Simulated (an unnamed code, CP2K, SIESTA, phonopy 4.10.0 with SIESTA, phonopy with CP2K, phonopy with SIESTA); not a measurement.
# BaSi3 (Pm-3m): frozen phonons in the unit cell, part 2 of 3

Is this structure of BaSi3 (Pm-3m) stable at the zone centre, and do the programs agree?

unnamed code; DFT PBEsol, scalar-relativistic, plane waves, PAW (first level; the others are named where they enter).

So far. Step 2 (A probe with smearing): No gap opens on this mesh, so smearing is kept; the start stands at -8.2 GPa. Step 5 (Tight relaxation): The pressure is down to 0.004 GPa, small enough for phonons.

The structure was built from a prototype and need not be the compound's stable phase.

### Step 6. Linear response in the unnamed code

Linear response needs no supercell and no finite shift, so it serves as the reference.

Input file input.yaml:

```yaml
crystal:
  lattice:
    - [4.4078759662, 0.0, 0.0]
    - [0.0, 4.4078759662, 0.0]
    - [0.0, 0.0, 4.4078759662]
  atoms:
    - { symbol: Ba, position: [0.0, 0.0, 0.0] }
    - { symbol: Si, position: [0.0, 0.5, 0.5] }
    - { symbol: Si, position: [0.5, 0.0, 0.5] }
    - { symbol: Si, position: [0.5, 0.5, 0.0] }
kpoints:
  mp_grid: { grid: [10, 10, 10] }
hamiltonian:
  xc: pbesol
scf:
  occupations: { method: fermi_dirac, width: 0.1 }
output:
  eigenvalues: true
phonons:
  method: dfpt
```

On the command line:

```
dft run input.yaml --threads 2 --pin off --max-ram 5120MiB --backend cpu --events-out ev --progress --plain --runs-dir out
```

Numbers of over 12 decimals in the logs are rounded to 6 here.

The program printed:

```text
zone centre: on kpoints.mp_grid the ground state, and the responses unless they are solved on pairs of k-points, stand on 216 of the mesh's 1000 k-points, reduced under 8 symmetry operations, with k and −k counted as one. Each operation leaves every solved displacement unchanged or reverses it
[...]
Crystal: 4 atoms, lattice volume = 85.642 Å³
Basis set: ecut = 420 eV, 1743 PW (Γ), exchange–correlation on 60×60×60 points (8 copies of the dense FFT grid, shifted against one another)
Bands: 15, of which v1, the nominal top of the filled ones, is band 11 counted from 1 (10 counted from 0)
Symmetry: 48 space group operations
k-points: 216 of 1000 (irreducible under 8 space group operations)
[...]
SCF iter   1: F=—  HF=-7726.080428 eV  |F-HF|=—  |Δ(HF+E_count)|=         —  Δρ=1.90e-3  dr2=5.19e-3  ethr=1.77e-3  ⟨swp⟩=6.2  Hψ=20525  notcnv=0
[...]
SCF iter   8: F=-7726.079447 eV  HF=-7726.079447 eV  |F-HF|=9.09e-13  |Δ(HF+E_count)|=  7.28e-12  Δρ=2.41e-8  dr2=1.18e-12  ethr=1.00e-12  ⟨swp⟩=5.9  Hψ=14980  notcnv=0
the search or the solves at the SCF's close seem to have found levels that the self-consistency loop had missed (the run counts 2). By its estimate they hold under 1e-12 electrons; where the run keeps them, the occupations were computed again with them
SCF 1 converged in 8 iterations: F = -7726.079447 eV  dr2 = 1.18e-12
[...]
DFPT response loops at Γ: preconditioner auto → Kerker (q_TF=auto, 2.175 Å⁻¹) (partly filled bands, converged f_vac=0.000); β = 1.00, the filter's whole step (`scf.mixing.beta` (0.50) is not read by the response loops under this deck's `scf.mixing.preconditioner`; to damp them name `kerker` or `kerker_dos`, under which they read `scf.mixing.beta`, and type it under 1.00, their step now; both keys bind the ground state too); Broyden in place of MSR1
SCF converged after 8 iterations
Free energy (F): -7726.079447 eV
[...]
Internal energy: -7726.027303 eV  (E = F + TS)
E sigma→0 (E₀):  -7726.053375 eV
Entropy (-TS):   -0.052144 eV (-13.036 meV/atom)
Fermi energy:    8.985610 eV
[...]
--- Band table (eV; the first three rows and the last of 216) ---
  k-point 0: bands = [... 7 lower, 7.1260, 7.1260, 7.1260, 10.5604, 10.5604, 10.5604, 11.8336, 11.8336]
  k-point 1: bands = [... 7 lower, 7.0791, 7.0791, 7.2025, 9.9509, 10.1728, 10.1728, 11.8889, 12.3024]
  k-point 2: bands = [... 7 lower, 6.9378, 6.9378, 7.5333, 8.9899, 9.7348, 9.7348, 12.0490, 12.5912]
  k-point 215: bands = [... 7 lower, 4.2886, 7.7689, 7.7689, 7.7689, 13.5334, 13.8353, 13.8353, 13.8353]
--- Phonons (Γ-DFPT): 3 representative perturbations + reference, on 216 of 1000 k-points (Σ response iterations 9) ---
  k mesh reduced under 8 symmetry operations, with k and −k counted as one. Each operation leaves every solved displacement unchanged or reverses it
  ASR residual: 3.172e-5 → 0.000e0 eV/Å²; symmetrization residual: 7.749e-7 eV/Å²
  ASR residual per site (eV/Å²): 3.15e-5 3.17e-5 3.17e-5 3.17e-5
  Γ frequencies (cm⁻¹): -231.17 -231.17 -231.17 0.00 0.00 0.00 186.35 186.35 186.35 240.59 240.59 240.59
  non-analytic LO–TO correction: not included (Born effective charges unavailable; polar crystals: no LO–TO splitting at Γ)
```

The job ended after 36 s (2 threads of Arm Neoverse V2, shared host; peak memory 1.5 GiB; 72 s of CPU time).

Worked out from the results:

```yaml
sum_rule_residual_before_enforcement: 3.17e-5 eV/Å²
highest_optical_zone_centre_mode_no_lo_to_term: 240.6 cm⁻¹
lowest_optical_zone_centre_mode: -231.2 cm⁻¹
```

No LO-TO term; unit eigenvectors of the mass-weighted matrix. Modes at Γ, with each element's share of the kinetic energy (negative means imaginary):

| mode | frequency (cm⁻¹) | symmetry | Ba % | Si % |
| --- | --- | --- | --- | --- |
| 1 | -231.2 | T1u | 4 | 96 |
| 2 | -231.2 | T1u | 4 | 96 |
| 3 | -231.2 | T1u | 4 | 96 |
| 4 | 0.0 | T1u | 62 | 38 |
| 5 | 0.0 | T1u | 62 | 38 |
| 6 | 0.0 | T1u | 62 | 38 |
| 7 | 186.4 | T2u | 0 | 100 |
| 8 | 186.4 | T2u | 0 | 100 |
| 9 | 186.4 | T2u | 0 | 100 |
| 10 | 240.6 | T1u | 34 | 66 |
| 11 | 240.6 | T1u | 34 | 66 |
| 12 | 240.6 | T1u | 34 | 66 |

Displacements in mode 1 (-231.2 cm⁻¹), the largest set to 1:
```
Ba1  0.00 -0.09  0.06
Si2  0.00 -0.27  0.16
Si3  0.00  1.00  0.16
Si4  0.00 -0.27 -0.60
```

Displacements in mode 12 (240.6 cm⁻¹), the largest set to 1:
```
Ba1  0.02  0.00  0.48
Si2 -0.02 -0.01 -1.00
Si3 -0.05  0.00 -1.00
Si4 -0.05 -0.01 -0.33
```

The lowest optical mode at Γ is imaginary, 231i cm⁻¹.

### Step 7. The level's own cell, SIESTA PBEsol SZP

A level has its own equilibrium cell, which is sought here; levels that aren't relaxed below take the first one's cell. Strictly confined atomic orbitals (SZP) keep the basis small; forces then carry an error of the basis and a ripple from the real-space grid.

This step: DFT PBEsol, numerical atomic orbitals (SZP), PseudoDojo norm-conserving pseudopotentials converted to PSML (SIESTA 5.4.2).

Input file relax.py:

```python
import os
import numpy as np
from ase.io import read, write
from ase.units import Rydberg
from ase.calculators.siesta import Siesta
from ase.calculators.siesta.parameters import Species
from ase.constraints import FixSymmetry
from ase.optimize import BFGS
from ase.filters import FrechetCellFilter

def calculator(label):
    return Siesta(label='siesta', directory=label, command='mpirun -n 2 siesta < PREFIX.fdf > PREFIX.out', xc='PBEsol', basis_set='SZP',
                  energy_shift=0.02 * Rydberg, mesh_cutoff=800 * Rydberg, spin='non-polarized', pseudo_path=os.path.abspath('pseudo'), symlink_pseudos=True,
                  species=[Species(symbol=e, basis_set='SZP', pseudopotential=e + '.psml') for e in ['Ba', 'Si']],
                  fdf_arguments={'kgrid.MonkhorstPack': ['10 0 0 0.0', '0 10 0 0.0', '0 0 10 0.0'], 'SCF.DM.Tolerance': 1e-6, 'MaxSCFIterations': 200, 'SCF.MustConverge': True,
                                 'ElectronicTemperature': '0.1 eV', 'SCF.Mixer.Weight': 0.2, 'SCF.Mixer.History': 8, 'Diag.ParallelOverK': True,
                                 'Grid.CellSampling': ['0.5 0.5 0.0', '0.5 0.0 0.5', '0.0 0.5 0.5']})

atoms = read('POSCAR')
atoms.set_constraint(FixSymmetry(atoms, symprec=1e-3))
atoms.calc = calculator('relax')
opt = BFGS(FrechetCellFilter(atoms), trajectory='relax.traj')
if not opt.run(fmax=0.002, steps=80):
    raise RuntimeError('relaxation not converged')
print('cell', atoms.cell.cellpar().round(4), 'volume per atom', round(atoms.get_volume() / len(atoms), 4))
```

Input file POSCAR:

```
Ba Si
 1.0000000000000000
     4.4078759662406055   -0.0000000000000000    0.0000000000000000
    -0.0000000000000000    4.4078759662406055    0.0000000000000000
     0.0000000000000000    0.0000000000000000    4.4078759662406055
 Ba  Si 
   1   3
Direct
  0.0000000000000000 -0.0000000000000000 -0.0000000000000000
 -0.0000000000000000  0.5000000000000000  0.5000000000000000
  0.5000000000000000  0.0000000000000000  0.5000000000000000
  0.5000000000000000  0.5000000000000000  0.0000000000000000
```

On the command line:

```
python relax.py
```

The program printed:

```text
[clock times left out]
Step          Energy          fmax
BFGS:    0    -1104.188138        0.433321
BFGS:    1    -1104.195705        0.384237
BFGS:    2    -1104.224823        0.024665
BFGS:    3    -1104.224939        0.000996
cell [ 4.4722  4.4722  4.4722 90.     90.     90.    ] volume per atom 22.362
```

The steps of the relaxation:

| step | energy less that of the first step (eV) | volume (Å³) |
| --- | --- | --- |
| 1 | 0.0000 | 85.64 |
| 2 | -0.0076 | 86.04 |
| 3 | -0.0367 | 89.23 |
| 4 | -0.0368 | 89.45 |

| conventional cell, symmetrised | before | after | change |
| --- | --- | --- | --- |
| a (Å) | 4.408 | 4.472 | +1.5 % |
| b (Å) | 4.408 | 4.472 | +1.5 % |
| c (Å) | 4.408 | 4.472 | +1.5 % |
| volume (Å³/atom) | 21.41 | 22.36 | +4.4 % |

Final coordinates:

```xyz
4
Lattice="4.4722 0.0000 0.0000 0.0000 4.4722 0.0000 0.0000 0.0000 4.4722" Properties=species:S:1:pos:R:3 pbc="T T T"
Ba    0.0000    0.0000    0.0000
Si    0.0000    2.2361    2.2361
Si    2.2361    0.0000    2.2361
Si    2.2361    2.2361    0.0000
```

Numbers from this step:

```yaml
volume_per_atom: 22.36 Å³
```

Its volume is 4.4 % above that of the first level, more than one functional should allow: the basis or the potentials of one of the two are at fault.

### Step 8. Displaced cells, SIESTA PBEsol SZP (own cell)

At the zone centre all cells move alike, so single atoms of the unit cell are moved, by 0.03 Å along the few directions that symmetry leaves unlike.

Input file forces.py:

```python
import os
import numpy as np
from ase.io import read, write
from ase.units import Rydberg
from ase.calculators.siesta import Siesta
from ase.calculators.siesta.parameters import Species
from glob import glob

def calculator(label):
    return Siesta(label='siesta', directory=label, command='mpirun -n 2 siesta < PREFIX.fdf > PREFIX.out', xc='PBEsol', basis_set='SZP',
                  energy_shift=0.02 * Rydberg, mesh_cutoff=800 * Rydberg, spin='non-polarized', pseudo_path=os.path.abspath('pseudo'), symlink_pseudos=True,
                  species=[Species(symbol=e, basis_set='SZP', pseudopotential=e + '.psml') for e in ['Ba', 'Si']],
                  fdf_arguments={'kgrid.MonkhorstPack': ['10 0 0 0.0', '0 10 0 0.0', '0 0 10 0.0'], 'SCF.DM.Tolerance': 1e-6, 'MaxSCFIterations': 200, 'SCF.MustConverge': True,
                                 'ElectronicTemperature': '0.1 eV', 'SCF.Mixer.Weight': 0.2, 'SCF.Mixer.History': 8, 'Diag.ParallelOverK': True,
                                 'Grid.CellSampling': ['0.5 0.5 0.0', '0.5 0.0 0.5', '0.0 0.5 0.5']})

forces = []
for name in sorted(glob('POSCAR-*')):
    atoms = read(name, format='vasp')
    atoms.calc = calculator(name.replace('POSCAR', 'disp'))
    forces.append(atoms.get_forces())
    print(name, 'energy', round(atoms.get_potential_energy(), 6), 'eV  largest force', round(float(abs(forces[-1]).max()), 5), 'eV/A', flush=True)
np.save('forces.npy', np.array(forces))
```

Input file POSCAR:

```
Ba Si
 1.0000000000000000
     4.4722256000000016    0.0000000000000000    0.0000000000000000
     0.0000000000000000    4.4722256000000016    0.0000000000000000
     0.0000000000000000    0.0000000000000000    4.4722256000000016
 Ba  Si 
   1   3
Direct
  0.0000000000000000  0.0000000000000000  0.0000000000000000
  0.0000000000000000  0.4999999999999999  0.4999999999999999
  0.4999999999999999  0.0000000000000000  0.4999999999999999
  0.4999999999999999  0.4999999999999999  0.0000000000000000
```

Input file displace.py:

```python
import phonopy
from phonopy.interface.calculator import read_crystal_structure, write_supercells_with_displacements

cell, info = read_crystal_structure('POSCAR', interface_mode='vasp')
ph = phonopy.Phonopy(cell, supercell_matrix=[1, 1, 1], primitive_matrix='P')
ph.generate_displacements(distance=0.03)
write_supercells_with_displacements('vasp', ph.supercell, ph.supercells_with_displacements)
ph.save('phonopy_disp.yaml')
print(len(ph.supercells_with_displacements), 'displaced supercells of', len(ph.supercell), 'atoms')
```

On the command line:

```
python displace.py
python forces.py
```

The program printed:

```text
POSCAR-001 energy -1104.163839 eV  largest force 0.35627 eV/A
POSCAR-002 energy -1104.169634 eV  largest force 0.13231 eV/A
```

Worked out from the results:

* net force left over, by displaced cell: 2.00e-5, 1.70e-4 eV/Å

The largest force components lie between 0.13 and 0.36 eV/Å.

### Step 9. Force constants by phonopy, SIESTA PBEsol SZP (own cell)

Forces over shifts give the constants, symmetry fills in the rest, and the drift of the forces is removed so that the acoustic modes vanish at Γ.

Input file phonons.py:

```python
import numpy as np
import phonopy

ph = phonopy.load('phonopy_disp.yaml', produce_fc=False, is_nac=False)
f = np.load('forces.npy')
ph.forces = f - f.mean(axis=1, keepdims=True)
ph.produce_force_constants()
ph.symmetrize_force_constants()
ph.run_qpoints([[0, 0, 0]])
print('THz', np.round(ph.qpoints.frequencies[0], 3))
ph.set_irreps([0, 0, 0], degeneracy_tolerance=0.05)
ph.show_irreps()
```

On the command line:

```
python phonons.py
```

The program printed:

```text
THz [-7.514 -7.514 -7.514  0.     0.     0.     6.341  6.341  6.341  8.179
  8.179  8.179]

-------------------------------
  Irreducible representations
-------------------------------
q-point: [0. 0. 0.]
Point group: m-3m
Point group at q-point: m-3m

Original rotation matrices:

     1         2         3         4         5         6
 --------  --------  --------  --------  --------  --------
  1  0  0  -1  0  0   0 -1  0   0  1  0  -1  0  0   1  0  0
  0  1  0   0 -1  0   1  0  0  -1  0  0   0 -1  0   0  1  0
  0  0  1   0  0 -1   0  0  1   0  0 -1   0  0  1   0  0 -1

     7         8         9        10        11        12
 --------  --------  --------  --------  --------  --------
  0  1  0   0 -1  0   1  0  0  -1  0  0   0 -1  0   0  1  0
 -1  0  0   1  0  0   0 -1  0   0  1  0  -1  0  0   1  0  0
  0  0  1   0  0 -1   0  0 -1   0  0  1   0  0 -1   0  0  1

    13        14        15        16        17        18
 --------  --------  --------  --------  --------  --------
 -1  0  0   1  0  0   0  1  0   0 -1  0   0  0  1   0  0 -1
  0  1  0   0 -1  0   1  0  0  -1  0  0   1  0  0  -1  0  0
  0  0 -1   0  0  1   0  0 -1   0  0  1   0  1  0   0 -1  0

    19        20        21        22        23        24
 --------  --------  --------  --------  --------  --------
  0  0  1   0  0 -1   0  0  1   0  0 -1   0  0  1   0  0 -1
  0 -1  0   0  1  0  -1  0  0   1  0  0   0  1  0   0 -1  0
  1  0  0  -1  0  0   0 -1  0   0  1  0  -1  0  0   1  0  0

    25        26        27        28        29        30
 --------  --------  --------  --------  --------  --------
  0  0 -1   0  0  1   0  0 -1   0  0  1   0  0 -1   0  0  1
  1  0  0  -1  0  0   0 -1  0   0  1  0  -1  0  0   1  0  0
  0 -1  0   0  1  0  -1  0  0   1  0  0   0  1  0   0 -1  0

    31        32        33        34        35        36
 --------  --------  --------  --------  --------  --------
  0  0 -1   0  0  1   0  1  0   0 -1  0   1  0  0  -1  0  0
[...]
37        38        39        40        41        42
 --------  --------  --------  --------  --------  --------
[...]
43        44        45        46        47        48
 --------  --------  --------  --------  --------  --------
[...]
Transformation matrix:

 1.000  0.000  0.000
 0.000  1.000  0.000
 0.000  0.000  1.000

Rotation matrices after transformation matrix:

     E         i        C4        S4       C4^2       sgh
 --------  --------  --------  --------  --------  --------
[...]
C4        S4       C4^2       sgh       C2        sgd
 --------  --------  --------  --------  --------  --------
[...]
C4^2       sgh       C2        sgd       C3        S6
 --------  --------  --------  --------  --------  --------
[...]
C2        sgd       C3        S6        C4        S4
 --------  --------  --------  --------  --------  --------
[...]
C3        S6        C2        sgd       C3        S6
 --------  --------  --------  --------  --------  --------
[...]
C4        S4        C3        S6        C4        S4
 --------  --------  --------  --------  --------  --------
[...]
0  1  0   0 -1  0   0  0  1   0  0 -1   0  0  1   0  0 -1
  1  0  0  -1  0  0   1  0  0  -1  0  0   0 -1  0   0  1  0

    C3        S6        C2        sgd       C3        S6
 --------  --------  --------  --------  --------  --------
  0 -1  0   0  1  0  -1  0  0   1  0  0   0 -1  0   0  1  0
  0  0  1   0  0 -1   0  0  1   0  0 -1   0  0 -1   0  0  1
 -1  0  0   1  0  0   0  1  0   0 -1  0   1  0  0  -1  0  0

    C2        sgd       C3        S6        C4        S4
 --------  --------  --------  --------  --------  --------
 -1  0  0   1  0  0   0  1  0   0 -1  0   1  0  0  -1  0  0
  0  0 -1   0  0  1   0  0 -1   0  0  1   0  0 -1   0  0  1
  0 -1  0   0  1  0  -1  0  0   1  0  0   0  1  0   0 -1  0

Character table:

  1 (  -7.514): T1u
    ( 3,   0.0) ( 3, 180.0) ( 1,   0.0) ( 1, 180.0) ( 1, 180.0) ( 1,   0.0)
    ( 1,   0.0) ( 1, 180.0) ( 1, 180.0) ( 1,   0.0) ( 1, 180.0) ( 1,   0.0)
    ( 1, 180.0) ( 1,   0.0) ( 1, 180.0) ( 1,   0.0) ( 0,   0.0) ( 0,   0.0)
    ( 1, 180.0) ( 1,   0.0) ( 0,   0.0) ( 0,   0.0) ( 1,   0.0) ( 1, 180.0)
    ( 0,   0.0) ( 0,   0.0) ( 1, 180.0) ( 1,   0.0) ( 0,   0.0) ( 0,   0.0)
    ( 1,   0.0) ( 1, 180.0) ( 0,   0.0) ( 0,   0.0) ( 1,   0.0) ( 1, 180.0)
    ( 0,   0.0) ( 0,   0.0) ( 1, 180.0) ( 1,   0.0) ( 0,   0.0) ( 0,   0.0)
    ( 1, 180.0) ( 1,   0.0) ( 0,   0.0) ( 0,   0.0) ( 1,   0.0) ( 1, 180.0)

  4 (  -0.000): T1u
    ( 3,   0.0) ( 3, 180.0) ( 1,   0.0) ( 1, 180.0) ( 1, 180.0) ( 1,   0.0)
    ( 1,   0.0) ( 1, 180.0) ( 1, 180.0) ( 1,   0.0) ( 1, 180.0) ( 1,   0.0)
    ( 1, 180.0) ( 1,   0.0) ( 1, 180.0) ( 1,   0.0) ( 0,   0.0) ( 0,   0.0)
    ( 1, 180.0) ( 1,   0.0) ( 0,   0.0) ( 0,   0.0) ( 1,   0.0) ( 1, 180.0)
    ( 0,   0.0) ( 0,   0.0) ( 1, 180.0) ( 1,   0.0) ( 0,   0.0) ( 0,   0.0)
    ( 1,   0.0) ( 1, 180.0) ( 0,   0.0) ( 0,   0.0) ( 1,   0.0) ( 1, 180.0)
    ( 0,   0.0) ( 0,   0.0) ( 1, 180.0) ( 1,   0.0) ( 0,   0.0) ( 0,   0.0)
    ( 1, 180.0) ( 1,   0.0) ( 0,   0.0) ( 0,   0.0) ( 1,   0.0) ( 1, 180.0)

  7 (   6.341): T2u
[...]
10 (   8.179): T1u
    ( 3,   0.0) ( 3, 180.0) ( 1,   0.0) ( 1, 180.0) ( 1, 180.0) ( 1,   0.0)
    ( 1,   0.0) ( 1, 180.0) ( 1, 180.0) ( 1,   0.0) ( 1, 180.0) ( 1,   0.0)
    ( 1, 180.0) ( 1,   0.0) ( 1, 180.0) ( 1,   0.0) ( 0,   0.0) ( 0,   0.0)
    ( 1, 180.0) ( 1,   0.0) ( 0,   0.0) ( 0,   0.0) ( 1,   0.0) ( 1, 180.0)
    ( 0,   0.0) ( 0,   0.0) ( 1, 180.0) ( 1,   0.0) ( 0,   0.0) ( 0,   0.0)
    ( 1,   0.0) ( 1, 180.0) ( 0,   0.0) ( 0,   0.0) ( 1,   0.0) ( 1, 180.0)
    ( 0,   0.0) ( 0,   0.0) ( 1, 180.0) ( 1,   0.0) ( 0,   0.0) ( 0,   0.0)
    ( 1, 180.0) ( 1,   0.0) ( 0,   0.0) ( 0,   0.0) ( 1,   0.0) ( 1, 180.0)
```

Numbers from this step:

```yaml
highest_optical_zone_centre_mode_no_lo_to_term: 272.8 cm⁻¹
lowest_optical_zone_centre_mode: -250.6 cm⁻¹
```

No LO-TO term; unit eigenvectors of the mass-weighted matrix. The modes at Γ (shares of kinetic energy by element, %) (negative means imaginary):

| mode | frequency (cm⁻¹) | symmetry | Ba % | Si % |
| --- | --- | --- | --- | --- |
| 1 | -250.6 | T1u | 3 | 97 |
| 2 | -250.6 | T1u | 3 | 97 |
| 3 | -250.6 | T1u | 3 | 97 |
| 4 | 0.0 | T1u | 62 | 38 |
| 5 | 0.0 | T1u | 62 | 38 |
| 6 | 0.0 | T1u | 62 | 38 |
| 7 | 211.5 | T2u | 0 | 100 |
| 8 | 211.5 | T2u | 0 | 100 |
| 9 | 211.5 | T2u | 0 | 100 |
| 10 | 272.8 | T1u | 35 | 65 |
| 11 | 272.8 | T1u | 35 | 65 |
| 12 | 272.8 | T1u | 35 | 65 |

Displacements in mode 3 (-250.6 cm⁻¹), the largest set to 1:
```
Ba1  0.00 -0.09  0.03
Si2  0.00 -0.27  0.08
Si3  0.00  1.00  0.08
Si4  0.00 -0.27 -0.30
```

Displacements in mode 10 (272.8 cm⁻¹), the largest set to 1:
```
Ba1  0.00 -0.20  0.48
Si2  0.00  0.43 -1.00
Si3  0.00  0.14 -1.00
Si4  0.00  0.43 -0.33
```

The highest optical mode goes from 241 cm⁻¹ in the first level to 273 cm⁻¹, in a cell 4.4 % larger.

### Step 10. Side by side: unnamed-code PBEsol and SIESTA PBEsol SZP (own cell)

Both runs label their modes, so like is set beside like.

The SIESTA run has an energy shift of 0.02 Ry.

Numbers from this step:

| Property | Result |
| --- | --- |
| root-mean-square difference | 26.1 cm⁻¹ |
| largest difference | 32.2 cm⁻¹ |

Optical modes, paired by symmetry label. Frequencies side by side, by row:

| q (reciprocal lattice) | mode | unnamed-code PBEsol (cm⁻¹) | SIESTA PBEsol SZP (own cell) (cm⁻¹) |
| --- | --- | --- | --- |
| 0 0 0 | 1 | -231.2 | -250.6 |
| 0 0 0 | 2 | -231.2 | -250.6 |
| 0 0 0 | 3 | -231.2 | -250.6 |
| 0 0 0 | 7 | 186.4 | 211.5 |
| 0 0 0 | 8 | 186.4 | 211.5 |
| 0 0 0 | 9 | 186.4 | 211.5 |
| 0 0 0 | 10 | 240.6 | 272.8 |
| 0 0 0 | 11 | 240.6 | 272.8 |
| 0 0 0 | 12 | 240.6 | 272.8 |

The largest difference on the solved modes is 32.2 cm⁻¹, 13 % of the first level's highest frequency, on a mode that goes from 241 to 273 cm⁻¹.

(Continued in part 3 of 3.)

[Host names and launcher messages were left out of these logs when they were recorded.]

[Logs are printed without paths, hosts, clocks, repeated set-up lines and the standing remarks that a program may print on its own settings, such as how far it seeks lower states.]

[Hosts, paths, dates, database ids (printed as entryN), source tags and the programs' standing remarks are cut or masked in the printed files.]
